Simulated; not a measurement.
# From PBEsol to G0W0: WSi2N4/WSi2N4 (MoSi2N4 type bilayer), part 2 of 3

Aim: the quasiparticle gap of WSi2N4/WSi2N4 (MoSi2N4 type bilayer), starting from PBEsol.

PBEsol, then G0W0 on it, plane waves, PAW. Known limits of the many-body steps: finite bands, screening cutoff and k mesh; no spin-orbit coupling in G0W0.

So far. Step 2 (Relaxing the structure): The program's warnings for this run: band table not solved further.

## Step 3: The PBEsol band structure

Levels along a band path and on the mesh show where this functional puts the band edges.

This step: DFT, PBEsol, plane waves, PAW; PAW set soft_1.

The cell differs from the one that the last finished run ended in (c 61.400 → 56.600 Å).

Input file input.yaml:

```yaml
crystal:
  lattice:
    - [2.8834230409, 0.0, 0.0]
    - [-1.4417115205, 2.4971176033, 0.0]
    - [0.0, 0.0, 56.6]
  atoms:
    - { symbol: W, position: [0.0, 0.0, 0.4140451112] }
    - { symbol: "N", position: [0.3333333333, 0.6666666667, 0.435976302] }
    - { symbol: "N", position: [0.3333333333, 0.6666666667, 0.3920936218] }
    - { symbol: Si, position: [0.3333333333, 0.6666666667, 0.4666023862] }
    - { symbol: Si, position: [0.3333333333, 0.6666666667, 0.3614386527] }
    - { symbol: "N", position: [0.6666666667, 0.3333333333, 0.4754239278] }
    - { symbol: "N", position: [0.6666666667, 0.3333333333, 0.3524704008] }
    - { symbol: W, position: [0.6666666667, 0.3333333333, 0.5859537125] }
    - { symbol: "N", position: [0.0, 0.0, 0.6079062639] }
    - { symbol: "N", position: [0.0, 0.0, 0.5640249847] }
    - { symbol: Si, position: [0.0, 0.0, 0.6385613066] }
    - { symbol: Si, position: [0.0, 0.0, 0.5334027474] }
    - { symbol: "N", position: [0.3333333333, 0.6666666667, 0.6475295992] }
    - { symbol: "N", position: [0.3333333333, 0.6666666667, 0.5245443974] }
  periodic: [true, true, false]
kpoints:
  mp_grid: { grid: [9, 9, 1] }
  band_path:
    path:
      - [0, 0, 0]
      - [0.5, 0, 0]
      - [0.3333333333333, 0.3333333333333, 0]
      - [0, 0, 0]
    npoints: 10
hamiltonian:
  xc: pbesol
  pseudopotentials: { kind: paw, paw: { folder: soft_1 }, xc_functional: pbe }
scf:
  occupations: { method: fermi_dirac, width: 0.02 }
  n_extra_bands: 8
output:
  eigenvalues: true
  forces: true
  stress: true
  write_density: true
  write_potential: true
  elf: true
  volumetric_format: npy
```

Launch:

```sh
dft run input.yaml --threads 3 --pin off --max-ram 92160MiB --backend cuda --events-out ev --progress --plain --runs-dir out --devices 1 --max-vram 13GiB
```

Numbers of over 12 decimals in the logs are rounded to 6 here.

Log:

```text
[...]
GPUs: using 1 of 1 available (devices: 1).
[...]
GPU FFT provider: cuFFT
GPU libraries: cuBLAS 13.8.2, cuFFT 12.4.0, cuSOLVER 12.3.4
Crystal: 14 atoms, lattice volume = 407.534 Å³
Basis set: ecut = 420 eV, 7965 PW (Γ), exchange–correlation on 40×40×768 points (8 copies of the dense FFT grid, shifted against one another)
Bands: 50, of which v1, the nominal top of the filled ones, is band 42 counted from 1 (41 counted from 0)
Symmetry: 6 space group operations
[...]
k-points: 12 of 81 (time reversal used)
[...]
GPU buffer pool allocated for 153600 grid points (all kernels)
[...]
SCF iter   1: F=—  HF=-26058.045128 eV  |F-HF|=—  |Δ(HF+E_count)|=         —  Δρ=1.03e-1  dr2=4.72e1  ethr=3.10e-3  ⟨swp⟩=14.6  Hψ=4878  notcnv=0
[...]
SCF iter  13: F=-26044.121350 eV  HF=-26044.121350 eV  |F-HF|=6.27e-9  |Δ(HF+E_count)|=   8.15e-9  Δρ=1.45e-6  dr2=9.54e-9  ethr=1.19e-10  ⟨swp⟩=36.2  Hψ=8889  notcnv=0
SCF 1 converged in 13 iterations: F = -26044.121350 eV  dr2 = 9.54e-9
  Residual-converged pass: ⟨swp⟩=1.2  Hψ=654  notcnv=0  max |occ|·‖R‖ = 7.0e-9 eV (tolerance 1.0e-8 eV)  dr2=9.54e-9  dr2_onsite=2.84e-10  max |Δocc| = 0.0e0
[...]
NSCF: frozen V_eff on 31 k-points
WARN: The output density's exchange-correlation potential varies sharply where the density is thin. Do not read a vacuum level from v_tot or v_xc, or from such a field of the output density. On a cell that repeats whose density bears no net charge and no dipole along the vacuum's axis use v_es (v_loc + v_h of the components); under efield.dipole_correction with no amplitude use v_es + v_field, which holds any externa [...]
SCF converged after 13 iterations
Free energy (F): -26044.121350 eV
[...]
Internal energy: -26044.121350 eV  (E = F + TS)
E sigma→0 (E₀):  -26044.121350 eV
Fermi energy:    -4.127017 eV
[...]
--- Forces (eV/Å), atoms counted from 1 ---
  atom   1  W     -0.00000000     0.00000000    -0.03623820
  atom   2  N      0.00000000    -0.00000000     0.00720554
  atom   3  N      0.00000000    -0.00000000    -0.02210578
  atom   4  Si     0.00000000    -0.00000000    -0.00238571
  atom   5  Si     0.00000000    -0.00000000    -0.08671020
  atom   6  N     -0.00000000     0.00000000     0.00388965
  atom   7  N     -0.00000000     0.00000000    -0.03786813
  atom   8  W     -0.00000000    -0.00000000     0.03622488
  atom   9  N      0.00000000    -0.00000000     0.02211038
  atom  10  N      0.00000000    -0.00000000    -0.00710498
  atom  11  Si     0.00000000    -0.00000000     0.08669623
  atom  12  Si     0.00000000    -0.00000000     0.00208302
  atom  13  N     -0.00000000     0.00000000     0.03787253
  atom  14  N     -0.00000000     0.00000000    -0.00366179
  max |Σ_I F_I| component: 7.44e-6 eV/Å
--- 2D stress c σ (N/m, compression-positive) ---
        7.391533       0.000000       0.000000
        0.000000       7.391533       0.000000
        0.000000       0.000000       0.000000
  P = ½ c Tr σ = 7.3915 N/m
--- Band table (eV; the first three rows and the last of 12) ---
  k-point 0: bands = [... 38 lower, -7.9465, -7.4665, -5.2784, -5.0371, -2.3275, -2.3275, -2.1097, -2.1097, ... 4 higher]
  k-point 1: bands = [... 38 lower, -7.8077, -7.4173, -5.5770, -5.3556, -2.5212, -2.3245, -2.2896, -2.1064, ... 4 higher]
  k-point 2: bands = [... 38 lower, -7.9442, -7.5075, -6.4002, -6.1821, -2.3534, -2.2260, -2.1227, -2.0076, ... 4 higher]
  k-point 11: bands = [... 38 lower, -7.8895, -7.6747, -5.6413, -5.4221, -3.2030, -2.9842, -0.5420, -0.3108, ... 4 higher]
  ° read free of the cell's end (the report's vacuum.weakly_bound_levels)
```

The job ended after 13 s (1 × NVIDIA H100 80GB HBM3 (shared by 6 runs) with 3 threads of AMD EPYC 7R13 (Zen 3), shared host; peak memory 1.1 GiB).

This step gave:

```
filled bands                    : 42
gap                             : 1.834 eV
valence top at                  : Γ
conduction bottom at            : K
least direct gap                : 2.219 eV
cell height                     : 56.6 Å
thickness between outer atoms   : 16.70 Å
ionisation potential (top face) : 4.927 eV
electron affinity (top face)    : 3.093 eV
```

Over mesh and path the gap is 1.834 eV, from k = Γ to k = (0.333, 0.333, 0.000). The least direct gap found is 2.219 eV, at k = (0.333, 0.333, 0.000). The program's warnings for this run: xc potential rough in thin density.

Electronic bands along the path, in eV, zero at the top of the highest nominally filled band:

```csv
point,band 39,band 40,band 41,band 42,band 43,band 44,band 45,band 46
Γ,-2.91,-2.43,-0.24,0.00,2.71,2.71,2.93,2.93
halfway,-2.92,-2.47,-1.54,-1.32,2.75,2.88,2.97,3.10
M,-2.42,-2.28,-1.58,-1.36,1.87,2.12,2.39,2.65
halfway,-2.67,-2.46,-1.12,-0.90,2.81,3.03,3.24,3.51
K,-2.85,-2.64,-0.60,-0.39,1.83,2.05,4.50,4.73
halfway,-2.87,-2.59,-1.70,-1.49,2.73,2.96,3.28,3.50
Γ,-2.91,-2.43,-0.24,0.00,2.71,2.71,2.93,2.93
```

ELF in the ca plane at fractional y = 0.000, with atoms of W and N and Si within 0.2 Å of it. It is the smooth field of the valence electrons, not physical close to the nuclei.

Ten even steps from '0' (0.00) to '9' (0.87), each cell a mean:
```
00000000000000000000011100123765742110111000
00000000000000000012344311232367423311244320
00000000000000000135788632465323246532588752
00000000000000000247999733677532477643699973
00000000000000000146899733576422367642599872
00000000000000000023566422353245335421366531
00000000000000000000122211122577632211122110
00000000000000000000000000124742752100000000
```
Columns run along c (16.0 Å, from fractional 0.22 to 0.50 of the cell), rows up along a (2.9 Å). Atoms in or near the plane, at fractional coordinates: W at (0.41, 0.00).

Electrostatic potential energy in the ca plane at fractional y = 0.000, with atoms of W and N and Si within 0.2 Å of it. With pseudopotentials it is smooth inside the atoms' cores, unlike the true potential.

Ten even steps from '0' (-45 eV) to '9' (0 eV), each cell a mean:
```
68998889999986223153004787200441313799999999
79988788999998521477557777645763126899999999
88987667899998766789887545789987678999999999
88886557899999888899986324789998888999999999
88887567899998877889986434789988778999999999
89987778999998644688777666777875457899999999
78998888999997301165115777412651104899999999
68998889999986136142002787100332722799999999
```
Columns run along c (16.0 Å, from fractional 0.43 to 0.72 of the cell; values clipped at the 3rd and 97th percentile), rows up along a (2.9 Å). Atoms in or near the plane, at fractional coordinates: N at (0.61, 0.00), N at (0.56, 0.00), Si at (0.64, 0.00), Si at (0.53, 0.00).

## Step 4: G0W0 on the 9×9×1 mesh

G0W0 replaces the xc potential by a self-energy built once from the orbitals of the start. Levels are corrected in the window of bands that the input names, at points of the mesh.

This step: G0W0 on PBEsol, plane waves, PAW; PAW set soft_1.

input.yaml: that of step 3 with these lines changed.

```diff
@@ -23,9 +23,2 @@
   mp_grid: { grid: [9, 9, 1] }
-  band_path:
-    path:
-      - [0, 0, 0]
-      - [0.5, 0, 0]
-      - [0.3333333333333, 0.3333333333333, 0]
-      - [0, 0, 0]
-    npoints: 10
 hamiltonian:
@@ -34,11 +27,9 @@
 scf:
-  occupations: { method: fermi_dirac, width: 0.02 }
-  n_extra_bands: 8
-output:
-  eigenvalues: true
-  forces: true
-  stress: true
-  write_density: true
-  write_potential: true
-  elf: true
-  volumetric_format: npy
+  occupations: { method: fixed }
+  convergence: { dr2_threshold: 1.0e-10 }
+gw:
+  n_empty_bands: 601
+  ecut_chi: 75.0
+  qp_bands: [v4, c4]
+  qp_kpoints: band_edges
+  screening: { model: contour_deformation }
```

Log:

```text
GPUs: using 1 of 1 available (devices: 1).
[...]
GPU FFT provider: cuFFT
GPU libraries: cuBLAS 13.8.2, cuFFT 12.4.0, cuSOLVER 12.3.4
Crystal: 14 atoms, lattice volume = 407.534 Å³
Basis set: ecut = 420 eV, 7965 PW (Γ)
Bands: 56, of which v1, the nominal top of the filled ones, is band 42 counted from 1 (41 counted from 0)
Symmetry: 6 space group operations
[...]
k-points: 12 of 81 (time reversal used)
[...]
GPU buffer pool allocated for 153600 grid points (all kernels)
[...]
SCF iter   1: F=—  HF=-26058.041360 eV  |F-HF|=—  |Δ(HF+E_count)|=         —  Δρ=1.03e-1  dr2=4.72e1  ethr=3.10e-3  ⟨swp⟩=7.9  Hψ=4147  notcnv=0  defer=134
[...]
SCF iter  16: F=-26044.121386 eV  HF=-26044.121386 eV  |F-HF|=1.71e-10  |Δ(HF+E_count)|=  1.20e-10  Δρ=9.36e-8  dr2=3.67e-11  ethr=1.00e-12  ⟨swp⟩=25.8  Hψ=5920  notcnv=0
SCF 1 converged in 16 iterations: F = -26044.121386 eV  dr2 = 3.67e-11
[...]
the band table was solved once the SCF had ended and its energy, with any forces and stress, was formed, with the checks that follow a solve (4189 applications of the Hamiltonian). They found nothing against the state; the energy, forces and stress were not computed again (output.eigenvalues in the input reference)
[...]
G₀W₀ screening: q 1/12
[... further progress lines ...]
[...]
SCF converged after 16 iterations
Free energy (F): -26044.121386 eV
[...]
Internal energy: -26044.121386 eV  (E = F + TS)
E sigma→0 (E₀):  -26044.121386 eV
Fermi energy:    -5.036912 eV
[...]
--- Band table (eV; the first three rows and the last of 12) ---
  k-point 0: bands = [... 38 lower, -7.9463, -7.4663, -5.2781, -5.0369, -2.3272, -2.3272, -2.1095 (-2.1095°), -2.1095 (-2.1095°), ... 10 higher]
  k-point 1: bands = [... 38 lower, -7.8075, -7.4171, -5.5767, -5.3554, -2.5209, -2.3242, -2.2894, -2.1062, ... 10 higher]
  k-point 2: bands = [... 38 lower, -7.9440, -7.5073, -6.3999, -6.1819, -2.3531, -2.2257, -2.1225, -2.0074, ... 10 higher]
  k-point 11: bands = [... 38 lower, -7.8892, -7.6744, -5.6410, -5.4219, -3.2027, -2.9840, -0.5417, -0.3105, ... 10 higher]
  ° read free of the cell's end (the report's vacuum.weakly_bound_levels)
--- G₀W₀: contour deformation, 7 samples at zero and on the imaginary axis and 2 off it, 81 q-points, 601 empty bands' worth ---
  eigenvalues of the whole cell's RPA ε∞ on this k-mesh (on a slab, of 1 + 4πα/V) = 1.2689, 3.5334, 3.5334; static W/v taken at q = 0 is 0.415094
  gw.qp_kpoints: band_edges: 8 of 12 stored k-points solved, in 1 pass; an edge of the gap read off the rows below is read off those points alone
    valence top: of the k-points left out ik 8 came nearest to being solved in a further pass, in band 42 (counted from 1, as in the quasiparticle table): it holds the edge there only if its correction is more favourable than any solved in that band by at least 1.078 eV; those differ by 0.211 eV
    conduction bottom: of the k-points left out ik 8 came nearest to being solved in a further pass, in band 43 (counted from 1, as in the quasiparticle table): it holds the edge there only if its correction is more favourable than any solved in that band by at least 0.736 eV; those differ by 0.134 eV
    ik  band        ε_KS         Σx   Σc(E_QP)       V_xc       Z   E_QP_lin       E_QP  E_QP is
     0    39     -7.9463   -22.2753     3.0836   -19.1060  0.7633    -8.0321    -8.0320  root
     0    40     -7.4663   -21.6433     3.5025   -17.7551  0.7720    -7.8542    -7.8520  root
     0    41     -5.2781   -20.6842     1.0727   -19.6504  0.7814    -5.2393    -5.2393  root
     0    42     -5.0369   -20.7527     1.0999   -19.6966  0.7816    -4.9932    -4.9931  root
     0    43     -2.3272   -15.1937    -3.7998   -19.9899  0.7750    -1.3151    -1.3309  root
     0    44     -2.3272   -15.1937    -3.7998   -19.9899  0.7750    -1.3151    -1.3309  root
     0    45     -2.1095   -15.1911    -3.7985   -19.9876  0.7750    -1.0959    -1.1117  root
     0    46     -2.1095   -15.1911    -3.7985   -19.9876  0.7750    -1.0959    -1.1117  root
     1    39     -7.8075   -21.9100     3.4646   -18.1561  0.7690    -8.0980    -8.0968  root
     1    40     -7.4171   -21.8553     3.5182   -17.9853  0.7724    -7.7708    -7.7689  root
     1    41     -5.5767   -20.7849     1.3016   -19.4910  0.7791    -5.5690    -5.5690  root
     1    42     -5.3554   -20.7890     1.3050   -19.4933  0.7792    -5.3461    -5.3461  root
     1    43     -2.5209   -14.2315    -3.8210   -19.0089  0.7837    -1.5511    -1.5645  root
     1    44     -2.3242   -15.3134    -3.8422   -20.1461  0.7755    -1.3183    -1.3339  root
     1    45     -2.2894   -14.2950    -3.8165   -19.0748  0.7831    -1.3123    -1.3261  root
     1    46     -2.1062   -15.3117    -3.8410   -20.1446  0.7755    -1.0988    -1.1144  root
     2    39     -7.9440   -21.5502     3.5451   -17.6060  0.7681    -8.3456    -8.3430  root
     2    40     -7.5073   -21.7507     3.5171   -17.8425  0.7710    -7.9008    -7.8984  root
     2    41     -6.3999   -20.3856     1.5685   -18.7563  0.7740    -6.4607    -6.4607  root
     2    42     -6.1819   -20.3851     1.5685   -18.7570  0.7740    -6.2415    -6.2415  root
     2    43     -2.3531   -14.2726    -3.9075   -19.1277  0.7830    -1.3916    -1.4055  root
     2    44     -2.2257   -15.6417    -4.0285   -20.6499  0.7762    -1.2305    -1.2461  root
     2    45     -2.1225   -14.3052    -3.9042   -19.1638  0.7825    -1.1538    -1.1681  root
     2    46     -2.0074   -15.6408    -4.0273   -20.6493  0.7762    -1.0106    -1.0263  root
     3    39     -7.8713   -21.3126     3.5296   -17.2998  0.7673    -8.3583    -8.3544  root
     3    40     -7.4522   -21.5802     3.4981   -17.6406  0.7705    -7.8968    -7.8937  root
     3    41     -6.7809   -20.1367     1.7941   -18.2086  0.7736    -6.9151    -6.9148  root
     3    42     -6.5517   -20.2019     1.8169   -18.2516  0.7738    -6.6853    -6.6851  root
     3    43     -2.2966    -9.1517    -4.3604   -14.4603  0.8053    -1.3357    -1.3484  root
     3    44     -2.1985   -11.8146    -4.2246   -17.0013  0.7913    -1.2218    -1.2365  root
     3    45     -2.0584    -9.2084    -4.3532   -14.5281  0.8046    -1.0785    -1.0919  root
     3    46     -1.9631   -11.9623    -4.2331   -17.1605  0.7909    -0.9832    -0.9981  root
     4    39     -7.5038   -22.0957     3.3649   -18.5952  0.7651    -7.6397    -7.6394  root
     4    40     -7.3357   -21.6041     3.5710   -17.5490  0.7705    -7.8232    -7.8197  root
     4    41     -6.6476   -20.0759     1.7956   -18.1321  0.7781    -6.7961    -6.7958  root
     4    42     -6.4272   -20.1017     1.8018   -18.1530  0.7781    -6.5744    -6.5741  root
     4    43     -3.0594    -8.3611    -4.2166   -13.4624  0.8120    -2.1648    -2.1748  root
     4    44     -2.8080    -8.4498    -4.2141   -13.5646  0.8113    -1.8970    -1.9074  root
     4    45     -2.5485    -8.2970    -4.3163   -13.5783  0.8085    -1.5707    -1.5835  root
     4    46     -2.2963    -8.3967    -4.3320   -13.7030  0.8082    -1.3089    -1.3220  root
[...]
10    43     -2.5446   -16.9340    -3.6911   -21.5329  0.7766    -1.6243    -1.6368  root
    10    44     -2.3254   -16.9346    -3.6891   -21.5329  0.7766    -1.4036    -1.4161  root
    10    45     -1.0507    -9.2683    -4.6419   -14.8984  0.7930    -0.0443    -0.0625  root
    10    46     -0.9215    -9.8476    -4.6544   -15.5281  0.7882     0.1270     0.1046  root
    11    39     -7.8892   -21.1766     3.4080   -17.1797  0.7681    -8.4838    -8.4781  root
    11    40     -7.6744   -21.1807     3.4126   -17.1758  0.7681    -8.2726    -8.2667  root
    11    41     -5.6410   -20.7257     1.1147   -19.6742  0.7820    -5.5779    -5.5778  root
    11    42     -5.4219   -20.7273     1.1162   -19.6753  0.7820    -5.3577    -5.3577  root
    11    43     -3.2027   -16.7197    -3.3244   -20.9064  0.7833    -2.3314    -2.3404  root
    11    44     -2.9840   -16.7128    -3.3228   -20.8991  0.7834    -2.1114    -2.1205  root
    11    45     -0.5417   -13.9858    -4.9318   -19.8736  0.7666     0.4365     0.4144  root
    11    46     -0.3105    -8.2723    -4.8237   -14.1387  0.7847     0.7522     0.7321  root
```

The job ended after 3.8 min (1 × NVIDIA H100 80GB HBM3 (shared by 6 runs) with 3 threads; peak memory 3.2 GiB; 6.5 min of CPU time).

This step gave:

| Item | Value |
| --- | --- |
| bands summed | 643 |
| plane waves in the screening matrix | 559 |
| q-points in the mesh | 81 |
| G0W0 gap over the corrected points | 2.653 eV |
| k of the valence top | 0, 0, 0 |
| k of the conduction bottom | 0.3333, 0.3333, 0 |
| starting gap on the mesh | 1.834 eV |
| Z at the valence top | 0.7816 |
| Z at the conduction bottom | 0.7833 |
| least direct G0W0 gap over the corrected points | 3.017 eV |

Over 8 of 12 irreducible mesh points the G0W0 gap is 2.653 eV, from k = Γ to k = (0.333, 0.333, 0.000). The PBEsol gap of this run on the mesh is 1.834 eV. The two states that bound the G0W0 gap lie that far apart at the start, so the correction of the gap is 2.653 − 1.834 = +0.819 eV.

Labels follow the order of the start: v1 is the top filled band, c1 the lowest empty one; levels that stay degenerate share a row, the window can cut a multiplet, doubted levels are not marked in this list, bands outside the window were not corrected, and the list may be a part of the corrected levels. The levels before and after the correction (eV, zero at the valence-band top of each column):

```csv
,conduction bottom,valence top
Kohn-Sham,1.83,0.00
G0W0,2.65,0.00
```

```csv
,level,occupation,energy (eV)
Kohn-Sham,Γ v3,2,-2.429
Kohn-Sham,Γ v2,2,-0.241
Kohn-Sham,Γ v1,2,0.000
Kohn-Sham,Γ c1-c2,0,2.710
Kohn-Sham,Γ c3,0,2.927
Kohn-Sham,(0.333 0.333 0) v3,2,-2.638
Kohn-Sham,(0.333 0.333 0) v2,2,-0.604
Kohn-Sham,(0.333 0.333 0) v1,2,-0.385
Kohn-Sham,(0.333 0.333 0) c1,0,1.834
Kohn-Sham,(0.333 0.333 0) c2,0,2.053
Kohn-Sham,(0.333 0.333 0) c3,0,4.495
G0W0,Γ v3,2,-2.859
G0W0,Γ v2,2,-0.246
G0W0,Γ v1,2,0.000
G0W0,Γ c1-c2,0,3.662
G0W0,Γ c3,0,3.881
G0W0,(0.333 0.333 0) v3,2,-3.274
G0W0,(0.333 0.333 0) v2,2,-0.585
G0W0,(0.333 0.333 0) v1,2,-0.365
G0W0,(0.333 0.333 0) c1,0,2.653
G0W0,(0.333 0.333 0) c2,0,2.873
G0W0,(0.333 0.333 0) c3,0,5.407
```

The parts of the quasiparticle energy for the two states that bound the G0W0 gap, in eV on the run's own scale (QP = start + Σx + Σc − Vxc, with Σc at the quasiparticle energy):

```csv
edge,k,band,start,Σx,Σc,Vxc,Z,QP
valence top,Γ,42,−5.037,−20.753,1.100,−19.697,0.782,−4.993
conduction bottom,"(0.333, 0.333, 0.000)",43,−3.203,−16.720,−3.324,−20.906,0.783,−2.340
```

(Part 2 of 3 ends here.)

[Paths, hosts, dates, memory and timing lines, banners, echoed tables and standing remarks are left out of the program output.]

[Logs are printed without paths, hosts, clocks, repeated set-up lines and the standing remarks that a program may print on its own settings, such as how far it seeks lower states.]

[Runs of the session that timed out or met a known fault of the program may be left out.]

[Cells called generated may have been cut or substituted from an entry of the Crystallography Open Database or the Materials Project.]

[Hosts, paths, dates, database ids (printed as entryN), source tags and the programs' standing remarks are cut or masked in the printed files.]
